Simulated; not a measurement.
# Simulated STM of Ni(211), part 2 of 3

What would an STM show on Ni(211) at several biases?

Plane-wave DFT, LDA, built-in PAW (the session's first sound run).

So far, work function, upper face (eV): step 2 (relaxing the slab) 5.17.

### 3. Band densities for the images

This step: plane-wave DFT, LDA, built-in PAW; Tersoff-Hamann images.

In the Tersoff-Hamann model the current follows the density of the states between the Fermi level and the bias, at the tip's place. That density is a faint tail, so the mesh is dense, empty bands are added and converged tightly, and narrow windows give the spectrum.

File input.yaml:

```yaml
crystal:
  lattice:
    - [2.48901587, 0.0, 0.0]
    - [0.0, 6.09681884, 0.0]
    - [0.0, 0.0, 25.6222038946]
  atoms:
    - { symbol: Ni, position: [0.5, 0.0, 0.3317435157], spin: 0.7 }
    - { symbol: Ni, position: [0.0, 0.66666667, 0.3597862631], spin: 0.7 }
    - { symbol: Ni, position: [0.5, 0.33333333, 0.3878290105], spin: 0.7 }
    - { symbol: Ni, position: [0.0, 0.0, 0.4158717579], spin: 0.7 }
    - { symbol: Ni, position: [0.5, 0.6670112561, 0.4404414883], spin: 0.7 }
    - { symbol: Ni, position: [0.0, 0.3377022628, 0.4676485434], spin: 0.7 }
    - { symbol: Ni, position: [0.5, 0.0065689565, 0.4944100496], spin: 0.7 }
    - { symbol: Ni, position: [0.0, 0.6765494057, 0.5215777978], spin: 0.7 }
    - { symbol: Ni, position: [0.5, 0.3477407175, 0.5473347529], spin: 0.7 }
    - { symbol: Ni, position: [0.0, 0.0122780003, 0.5734553197], spin: 0.7 }
    - { symbol: Ni, position: [0.5, 0.6871386043, 0.6032977294], spin: 0.7 }
    - { symbol: Ni, position: [0.0, 0.3588122815, 0.6259056034], spin: 0.7 }
    - { symbol: Ni, position: [0.5, 0.0407140393, 0.6492681882], spin: 0.7 }
magnetization:
  spin_polarized: true
kpoints:
  mp_grid: { grid: [24, 10, 1] }
hamiltonian:
  xc: lda
scf:
  occupations: { method: fermi_dirac, width: 0.05 }
  convergence: { dr2_threshold: 1.0e-09 }
  n_extra_bands: 26
efield:
  axis: 3
  dipole_correction: true
  ramp_position: 0.97
  ramp_width: 0.06
output:
  band_densities:
    - { e_range: [-0.2, 0] }
    - { e_range: [-0.7, 0] }
    - { e_range: [-1.5, 0] }
    - { e_range: [0, 0.2] }
    - { e_range: [0, 0.7] }
    - { e_range: [0, 1.5] }
    - { e_range: [-2.0, -1.8] }
    - { e_range: [-1.8, -1.6] }
    - { e_range: [-1.6, -1.4] }
    - { e_range: [-1.4, -1.2] }
    - { e_range: [-1.2, -1.0] }
    - { e_range: [-1.0, -0.8] }
    - { e_range: [-0.8, -0.6] }
    - { e_range: [-0.6, -0.4] }
    - { e_range: [-0.4, -0.2] }
    - { e_range: [0.2, 0.4] }
    - { e_range: [0.4, 0.6] }
    - { e_range: [0.6, 0.8] }
    - { e_range: [0.8, 1.0] }
    - { e_range: [1.0, 1.2] }
    - { e_range: [1.2, 1.4] }
    - { e_range: [1.4, 1.6] }
    - { e_range: [1.6, 1.8] }
    - { e_range: [1.8, 2.0] }
  band_residual_tolerance: 0.0001
  dos: { projected: true, e_range: [-5, 4] }
  write_potential: true
  write_density: true
  volumetric_format: npy
```

The run is started by

```bash
> dft run input.yaml --threads 4 --pin off --max-ram 12288MiB --backend cpu --events-out ev --progress --plain --runs-dir out
```

Numbers of over 12 decimals in the logs are rounded to 6 here.

The program printed:

```text
Warning: the band count 143 (scf.n_extra_bands) hosts the net moment |M| = 9.1000 μB (N_el = 234) but caps the reachable moment at 2·n_bands − N_el = 52.0000 μB, below the 146 bands that the automatic rule leaves for it — a moment growing past the seed, or the majority channel's smearing tail, pins there with fewer empty majority states than that count leaves; raise or omit scf.n_extra_bands unless the cap is intended
[...]
Crystal: 13 atoms, lattice volume = 388.819 Å³
Basis set: ecut = 420 eV, 7537 PW (Γ)
Bands: 143, of which v1, the nominal top of the filled ones, is band 117 counted from 1 (116 counted from 0)
Symmetry: 2 space group operations
k-points: 78 of 240 (time reversal used)
[...]
Starting moments: Σ|m| = 9.1 μB on 13 of 13 sites
[...]
SCF iter   1: F=—  HF=-75036.442271 eV  |F-HF|=—  |Δ(HF+E_count)|=         —  Δρ=4.74e-2 (↑1.82e-2 ↓4.74e-2)  dr2=1.53e1  dr2_m=2.32e0  M=10.856 μB ∫|m|=11.328 μB  β_m=1.00  ethr=3.10e-3  p=0.000 e·Å  D=1.18e-6 V/Å  ΔV_dip=-0.00 eV  dr2_dipole=3.39e-2  V_vac-E_F(+/−)=7.43/7.43 eV  ⟨swp⟩=9.2  Hψ=110699  notcnv=0  defer=1148
[...]
SCF iter  20: F=-75048.117420 eV  HF=-75048.117420 eV  |F-HF|=7.28e-11  |Δ(HF+E_count)|=  2.18e-10  Δρ=6.61e-8 (↑1.79e-8 ↓6.61e-8)  dr2=2.94e-11  dr2_m=3.28e-12  M=8.409 μB ∫|m|=9.277 μB  ethr=1.00e-12  p=-0.008 e·Å  D=-3.53e-3 V/Å  ΔV_dip=0.09 eV  dr2_dipole=2.11e-13  V_vac-E_F(+/−)=5.18/5.08 eV  ⟨swp⟩=2.9  Hψ=51795  notcnv=0
SCF 1 converged in 20 iterations: F = -75048.117420 eV  dr2 = 2.94e-11
[...]
SCF converged after 20 iterations
an eigenvalue changed by more than its tolerance at an iteration that met the thresholds in force, so the SCF went on 1 time: the last check found none over its tolerance
Magnetization: 8.4088 μB (121.2044 up, 112.7956 down)
Absolute magnetization: 9.2856 μB (∫|ρ↑−ρ↓|, with the PAW one-centre terms)
[...]
Per-site moments (μB) at R_I (Å): [(0.738870, 1.026719), (0.710741, 0.995100), (0.684032, 0.987604), (0.635140, 0.976140), (0.673057, 0.995100), (0.655075, 0.986663), (0.633996, 0.976140), (0.662476, 0.999746), (0.663010, 0.976690), (0.637843, 0.954306), (0.669240, 1.001223), (0.697362, 0.976690), (0.721746, 0.954306)]
Free energy (F): -75048.117420 eV
[...]
Internal energy: -75047.923906 eV  (E = F + TS)
E sigma→0 (E₀):  -75048.020663 eV
Entropy (-TS):   -0.193514 eV (-14.886 meV/atom)
Fermi energy:    3.217717 eV
Dipole field:    D = -0.003534 V/Å  (p = -0.007593 e·Å, saw-weighted, corrected)
Work function:   Φ+ = 5.1753 eV   Φ− = 5.0848 eV
[...]
--- Band table (eV; the first three rows and the last of 156) ---
  k-point 0 ↑: bands = [... 113 lower, 2.4653, 2.5262, 2.5776, 2.6475, 2.6893, 2.7008, 2.7302, 2.7578, ... 22 higher]
  k-point 1 ↑: bands = [... 113 lower, 2.4940, 2.5309, 2.5723, 2.6417, 2.6685, 2.6753, 2.7260, 2.7595, ... 22 higher]
  k-point 2 ↑: bands = [... 113 lower, 2.4734, 2.5201, 2.5378, 2.5430, 2.6219, 2.6645, 2.7145, 2.7624, ... 22 higher]
  k-point 77 ↓: bands = [... 113 lower, 3.4650, 3.4785, 3.5305, 3.5702, 3.8508, 4.1224, 4.7369, 4.8449, ... 22 higher]
--- Band densities, each state counted as filled ---
  window                                       electrons  max residual (eV)  cut levels
  e_range: [-0.2, 0]                 0.462500 + 3.837500             2.3e-6           0
  e_range: [-0.7, 0]                8.525000 + 12.570833             2.4e-6           0
  e_range: [-1.5, 0]               24.283333 + 25.375000             2.4e-6           0
  e_range: [0, 0.2]                  0.425000 + 4.845833             1.0e-5           0
  e_range: [0, 0.7]                  1.441667 + 8.891667             3.0e-5           0
  e_range: [0, 1.5]                 3.200000 + 10.825000             4.9e-5           0
  e_range: [-2, -1.8]                3.112500 + 3.275000             2.1e-6           0
  e_range: [-1.8, -1.6]              3.150000 + 3.841667             2.4e-6           0
  e_range: [-1.6, -1.4]              3.370833 + 3.125000             2.0e-6           0
  e_range: [-1.4, -1.2]              3.516667 + 3.150000             2.3e-6           0
  e_range: [-1.2, -1]                3.712500 + 2.891667             2.4e-6           0
  e_range: [-1, -0.8]                4.287500 + 3.208333             2.3e-6           0
  e_range: [-0.8, -0.6]              5.016667 + 3.450000             2.3e-6           0
  e_range: [-0.6, -0.4]              4.520833 + 3.166667             2.3e-6           0
  e_range: [-0.4, -0.2]              0.775000 + 3.866667             2.4e-6           0
  e_range: [0.2, 0.4]                0.387500 + 3.162500             1.2e-5           0
  e_range: [0.4, 0.6]                0.479167 + 0.662500             2.8e-5           0
  e_range: [0.6, 0.8]                0.425000 + 0.508333             3.0e-5           0
  e_range: [0.8, 1]                  0.420833 + 0.512500             3.9e-5           0
  e_range: [1, 1.2]                  0.370833 + 0.454167             4.9e-5           0
  e_range: [1.2, 1.4]                0.404167 + 0.437500             3.8e-5           0
  e_range: [1.4, 1.6]                0.470833 + 0.462500             4.1e-5           0
  e_range: [1.6, 1.8]                0.320833 + 0.479167             4.3e-5           0
  e_range: [1.8, 2]                  0.395833 + 0.400000             2.5e-5           0
```

Wall time 17 min (4 threads of Arm Neoverse V2, shared host); peak memory 7.6 GiB.

In the SCF lines HF is the Harris–Foulkes energy and dr2 the Hartree energy of the density residual, in eV; the loop may stop once dr2 is under the threshold and the program's other checks hold. Hψ counts applications of the Hamiltonian.

Numbers from this step:

- energy at zero smearing: -75048.0207 eV
- total moment: 8.409 μB
- work function, upper face: 5.175 eV
- work function, lower face: 5.085 eV
- dipole along the normal: -0.007593 e·Å
- decay constant at -0.2 V: 1.256 Å⁻¹
- decay constant at -0.7 V: 1.272 Å⁻¹
- decay constant at -1.5 V: 1.302 Å⁻¹
- decay constant at +0.2 V: 1.237 Å⁻¹
- decay constant at +0.7 V: 1.181 Å⁻¹
- decay constant at +1.5 V: 1.120 Å⁻¹
- step between the vacuum levels: 0.09055 eV

Tip height over the top atom over a1 and a2. Constant current at the density 2.184e-07 e/Å^3, sample bias +0.2 V.

Values in Å, 12 rows by 16 columns, each cell a mean:
```
5.13 5.13 5.13 5.13 5.13 5.13 5.13 5.13 5.13 5.13 5.13 5.13 5.13 5.13 5.13 5.13
5.05 5.05 5.05 5.05 5.05 5.05 5.05 5.05 5.05 5.05 5.05 5.05 5.05 5.05 5.05 5.05
4.92 4.92 4.92 4.92 4.92 4.93 4.93 4.93 4.93 4.93 4.93 4.92 4.92 4.92 4.92 4.92
4.79 4.79 4.79 4.79 4.79 4.79 4.79 4.79 4.79 4.79 4.79 4.79 4.79 4.79 4.79 4.79
4.70 4.70 4.70 4.70 4.70 4.70 4.70 4.70 4.70 4.70 4.70 4.70 4.70 4.70 4.70 4.70
4.71 4.71 4.71 4.71 4.71 4.71 4.71 4.71 4.71 4.71 4.71 4.71 4.71 4.71 4.71 4.71
4.81 4.81 4.81 4.81 4.81 4.81 4.81 4.81 4.81 4.81 4.81 4.81 4.81 4.81 4.81 4.81
4.94 4.94 4.94 4.94 4.94 4.94 4.94 4.94 4.94 4.94 4.94 4.94 4.94 4.94 4.94 4.94
5.05 5.05 5.05 5.05 5.05 5.05 5.05 5.05 5.05 5.05 5.05 5.05 5.05 5.05 5.05 5.05
5.13 5.13 5.13 5.13 5.13 5.13 5.13 5.13 5.13 5.13 5.13 5.13 5.13 5.13 5.13 5.13
5.17 5.17 5.17 5.17 5.17 5.17 5.17 5.17 5.17 5.17 5.17 5.17 5.17 5.17 5.17 5.17
5.16 5.16 5.17 5.17 5.17 5.17 5.17 5.17 5.17 5.17 5.17 5.17 5.17 5.17 5.17 5.16
```
Columns: a1 from 0 to 0.944; rows upwards: a2 from 0 to 0.978.

Tip height over the top atom over a1 and a2. Constant current at the density 1.241e-04 e/Å^3, sample bias +0.7 V, tip polarisation 0.4 along the up spin.

Values in Å, 12 rows by 16 columns, each cell a mean:
```
3.16 3.16 3.16 3.16 3.17 3.17 3.17 3.18 3.18 3.17 3.17 3.17 3.17 3.16 3.16 3.16
3.02 3.02 3.02 3.03 3.03 3.03 3.03 3.04 3.04 3.04 3.03 3.03 3.03 3.03 3.02 3.02
2.82 2.82 2.83 2.83 2.83 2.83 2.84 2.84 2.84 2.84 2.84 2.83 2.83 2.83 2.83 2.82
2.62 2.62 2.63 2.63 2.63 2.63 2.63 2.64 2.64 2.64 2.63 2.63 2.63 2.63 2.63 2.62
2.54 2.54 2.54 2.54 2.54 2.54 2.54 2.54 2.54 2.54 2.54 2.54 2.54 2.54 2.54 2.54
2.61 2.60 2.60 2.60 2.60 2.60 2.60 2.60 2.60 2.60 2.60 2.60 2.60 2.60 2.60 2.60
2.75 2.75 2.75 2.75 2.75 2.74 2.74 2.74 2.74 2.74 2.74 2.74 2.75 2.75 2.75 2.75
2.91 2.91 2.91 2.91 2.91 2.91 2.91 2.91 2.91 2.91 2.91 2.91 2.91 2.91 2.91 2.91
3.06 3.06 3.06 3.06 3.06 3.06 3.07 3.07 3.07 3.07 3.07 3.06 3.06 3.06 3.06 3.06
3.17 3.17 3.17 3.17 3.18 3.18 3.18 3.18 3.18 3.18 3.18 3.18 3.18 3.17 3.17 3.17
3.22 3.22 3.23 3.23 3.23 3.24 3.24 3.24 3.24 3.24 3.24 3.24 3.23 3.23 3.23 3.22
3.21 3.21 3.22 3.22 3.22 3.23 3.23 3.23 3.23 3.23 3.23 3.23 3.22 3.22 3.22 3.21
```
Columns: a1 from 0 to 0.944; rows upwards: a2 from 0 to 0.978.

Tip height over the top atom over a1 and a2. Constant current at the density 1.127e-06 e/Å^3, sample bias +0.7 V.

Values in Å, 12 rows by 16 columns, each cell a mean:
```
5.10 5.10 5.10 5.10 5.10 5.11 5.11 5.11 5.11 5.11 5.11 5.11 5.10 5.10 5.10 5.10
5.02 5.02 5.02 5.02 5.03 5.03 5.03 5.03 5.03 5.03 5.03 5.03 5.03 5.02 5.02 5.02
4.92 4.92 4.92 4.92 4.92 4.92 4.92 4.92 4.92 4.92 4.92 4.92 4.92 4.92 4.92 4.92
4.81 4.81 4.81 4.81 4.81 4.81 4.81 4.81 4.81 4.81 4.81 4.81 4.81 4.81 4.81 4.81
4.76 4.76 4.76 4.76 4.76 4.76 4.76 4.76 4.76 4.76 4.76 4.76 4.76 4.76 4.76 4.76
4.78 4.78 4.78 4.78 4.78 4.78 4.78 4.78 4.78 4.78 4.78 4.78 4.78 4.78 4.78 4.78
4.86 4.86 4.86 4.86 4.86 4.86 4.86 4.86 4.86 4.86 4.86 4.86 4.86 4.86 4.86 4.86
4.97 4.97 4.97 4.97 4.97 4.97 4.97 4.97 4.97 4.97 4.97 4.97 4.97 4.97 4.97 4.97
5.06 5.06 5.06 5.06 5.06 5.06 5.06 5.06 5.06 5.06 5.06 5.06 5.06 5.06 5.06 5.06
5.12 5.12 5.12 5.12 5.12 5.12 5.12 5.12 5.12 5.12 5.12 5.12 5.12 5.12 5.12 5.12
5.15 5.15 5.15 5.15 5.15 5.15 5.15 5.15 5.15 5.15 5.15 5.15 5.15 5.15 5.15 5.15
5.14 5.14 5.14 5.14 5.14 5.14 5.14 5.14 5.14 5.14 5.14 5.14 5.14 5.14 5.14 5.14
```
Columns: a1 from 0 to 0.944; rows upwards: a2 from 0 to 0.978.

Tip height over the top atom over a1 and a2. Constant current at the density 1.210e-06 e/Å^3, sample bias -1.5 V.

Ten even steps from '_' (4.76 Å) to '@' (5.15 Å):
```
@@@@@@@@@@@@@@@@@@@@@@@@@@@@@@@@@@@@
%%%%%%%%%%%%%%%%%%%%%%%%%%%%%%%%%%%%
####################################
************************************
++++++++++++++++++++++++++++++++++++
------------------------------------
::::::::::::::::::::::::::::::::::::
....................................
____________________________________
____________________________________
____________________________________
....................................
::::::::::::::::::::::::::::::::::::
------------------------------------
++++++++++++++++++++++++++++++++++++
************************************
####################################
%%%%%%%%%%%%%%%%%%%%%%%%%%%%%%%%%%%%
@@@@@@@@@@@@@@@@@@@@@@@@@@@@@@@@@@@@
@@@@@@@@@@@@@@@@@@@@@@@@@@@@@@@@@@@@
@@@@@@@@@@@@@@@@@@@@@@@@@@@@@@@@@@@@
@@@@@@@@@@@@@@@@@@@@@@@@@@@@@@@@@@@@
@@@@@@@@@@@@@@@@@@@@@@@@@@@@@@@@@@@@
```
Columns: a1 from 0 to 0.944; rows upwards: a2 from 0 to 0.978.

Density over a1 and a2. Constant height 5 Å over the top atom, sample bias +0.2 V, tip polarisation 0.4 along the up spin.

Values in units of 1e-7 e/Å³, 12 rows by 16 columns, each cell a mean:
```
2.6 2.6 2.6 2.6 2.6 2.6 2.6 2.6 2.6 2.6 2.6 2.6 2.6 2.6 2.6 2.6
2.1 2.1 2.1 2.1 2.1 2.1 2.1 2.1 2.1 2.1 2.1 2.1 2.1 2.1 2.1 2.1
1.6 1.6 1.6 1.6 1.6 1.6 1.6 1.6 1.6 1.6 1.6 1.6 1.6 1.6 1.6 1.6
1.2 1.2 1.2 1.2 1.2 1.2 1.2 1.2 1.2 1.2 1.2 1.2 1.2 1.2 1.2 1.2
1.0 1.0 1.0 1.0 1.0 1.0 1.0 1.0 1.0 1.0 1.0 1.0 1.0 1.0 1.0 1.0
1.0 1.0 1.0 1.0 1.0 1.0 1.0 1.0 1.0 1.0 1.0 1.0 1.0 1.0 1.0 1.0
1.2 1.2 1.2 1.2 1.2 1.2 1.2 1.2 1.2 1.2 1.2 1.2 1.2 1.2 1.2 1.2
1.6 1.6 1.6 1.6 1.6 1.6 1.6 1.6 1.6 1.6 1.6 1.6 1.6 1.6 1.6 1.6
2.1 2.1 2.1 2.1 2.1 2.1 2.1 2.1 2.1 2.1 2.1 2.1 2.1 2.1 2.1 2.1
2.6 2.6 2.6 2.6 2.6 2.6 2.6 2.6 2.6 2.6 2.6 2.6 2.6 2.6 2.6 2.6
2.9 2.9 2.9 2.9 2.9 2.9 2.9 2.9 2.9 2.9 2.9 2.9 2.9 2.9 2.9 2.9
2.8 2.8 2.8 2.8 2.8 2.8 2.8 2.8 2.8 2.8 2.8 2.8 2.8 2.8 2.8 2.8
```
Columns: a1 from 0 to 0.944; rows upwards: a2 from 0 to 0.978.

Local density of states 4 A over the top atom against energy, zero at the Fermi level; values in e/(Å³ eV):

```csv
energy (eV),mean over the cell,over Ni (atom 13)
-1.90,1.9e-6,2.5e-6
-1.70,4.0e-6,4.5e-6
-1.50,4.3e-6,5.4e-6
-1.30,4.6e-6,6.0e-6
-1.10,9.4e-6,1.1e-5
-0.90,1.1e-5,1.7e-5
-0.70,1.1e-5,1.8e-5
-0.50,1.2e-5,1.9e-5
-0.30,1.6e-5,2.8e-5
-0.10,1.5e-5,2.7e-5
0.10,1.3e-5,2.2e-5
0.30,1.6e-5,2.6e-5
0.50,1.8e-5,2.6e-5
0.70,3.0e-5,4.4e-5
0.90,3.9e-5,5.6e-5
1.10,2.9e-5,4.5e-5
1.30,4.7e-5,7.6e-5
1.50,4.4e-5,7.0e-5
1.70,4.1e-5,6.2e-5
1.90,5.3e-5,8.3e-5
```

Spin polarisation of the vacuum states at 4 A against energy, zero at the Fermi level:

```csv
energy (eV),mean over the cell,over Ni (atom 13)
-1.90,0.0619,0.104
-1.70,0.267,0.145
-1.50,0.249,0.187
-1.30,0.118,0.161
-1.10,-0.0612,0.171
-0.90,0.287,0.506
-0.70,0.123,0.268
-0.50,-0.139,-0.0685
-0.30,-0.379,-0.403
-0.10,-0.409,-0.515
0.10,-0.356,-0.398
0.30,-0.154,-0.212
0.50,0.0823,0.0313
0.70,0.273,0.259
0.90,-0.0478,-0.0569
1.10,-0.00249,0.0307
1.30,0.0191,0.0529
1.50,-0.0332,-0.0595
1.70,-0.197,-0.188
1.90,0.110,0.0628
```

States from -1.5 to 0 eV. Planar mean of the window's density against height over the top atom:

```csv
height over the top atom (Å),planar mean of the window's density (e/Å³)
1.50,0.00938
1.75,0.00515
2.00,0.00277
2.25,0.00148
2.50,7.9e-4
2.75,4.2e-4
3.00,2.2e-4
3.25,1.2e-4
3.50,6.1e-5
3.75,3.2e-5
4.00,1.6e-5
4.25,8.6e-6
4.50,4.5e-6
4.75,2.3e-6
5.00,1.2e-6
5.25,6.3e-7
5.50,3.3e-7
5.75,1.7e-7
6.00,9.0e-8
6.25,4.7e-8
6.50,2.5e-8
6.75,1.3e-8
7.00,6.8e-9
```

Projected DOS per atom over height of the atomic layer and energy from the Fermi level. Layers: Ni Ni Ni Ni Ni Ni Ni Ni Ni Ni Ni Ni Ni from below.

Ten even steps from '_' (0.09 states/eV) to '@' (4.33 states/eV), each cell a mean:
```
__________________________
__________________________
__________________________
__________________________
__________________________
__________________________
__________________________
__________________________
........____..__..........
====----==----==------====
**======----------======**
@@##******************##%%
%%****++============****##
##****==++++==++====******
++**++======++======****++
==++**==++++++++====++++==
--==--==----========--==--
..----------------------::
..::::==----------==::::::
__..::--------------::::..
__....::::::::::::::......
______..............______
```
Columns: height of the atomic layer (Å) from 8.5 to 16.6 (not evenly spaced); rows upwards: energy from the Fermi level (eV) from -4.97 to 3.92.

Site moment by atom:

```csv
atom,site moment (μB)
Ni1,0.739
Ni2,0.711
Ni3,0.684
Ni4,0.635
Ni5,0.673
Ni6,0.655
Ni7,0.634
Ni8,0.662
Ni9,0.663
Ni10,0.638
Ni11,0.669
Ni12,0.697
Ni13,0.722
```

Spin density in the cb plane at fractional x = 0.500, with atoms of Ni within 0.2 Å of it.

Ten even steps from '0' (0.0 e/Å³) to '9' (2.0 e/Å³), each cell a mean:
```
00000002520000000003300000000011000000000000
00000000000000000000000000000000000000000000
00000000000000000000000000000000000000000000
00000000000000001000000000021000000000000000
00000000000000046100000000294000000000000000
00000000000000157100000000152000000000000000
00000000000000011000000000000000000000000000
00000000000000000000000000000000000000000000
00000000000000000000000000000000000000000000
00000000000241000000001530000000000000000000
00000000000493000000002850000000000000000000
00000000000131000000000110000000000000000000
00000000000000000000000000000000000000000000
00000000000000000000000000000000000000000000
00000001200000000002200000000155100000000000
00000004930000000017710000000176100000000000
```
Columns run along c (16.0 Å, from fractional 0.22 to 0.84 of the cell), rows up along b (6.1 Å). Atoms in or near the plane, at fractional coordinates: Ni at (0.33, 0.00), Ni at (0.39, 0.33), Ni at (0.44, 0.67), Ni at (0.49, 0.01), Ni at (0.55, 0.35), Ni at (0.60, 0.69), Ni at (0.65, 0.04).

(Part 2 of 3 ends here.)

[Logs are printed without paths, hosts, clocks, repeated set-up lines and the standing remarks that a program may print on its own settings, such as how far it seeks lower states.]

[Hosts, paths, dates, database ids (printed as entryN), source tags and the programs' standing remarks are cut or masked in the printed files.]
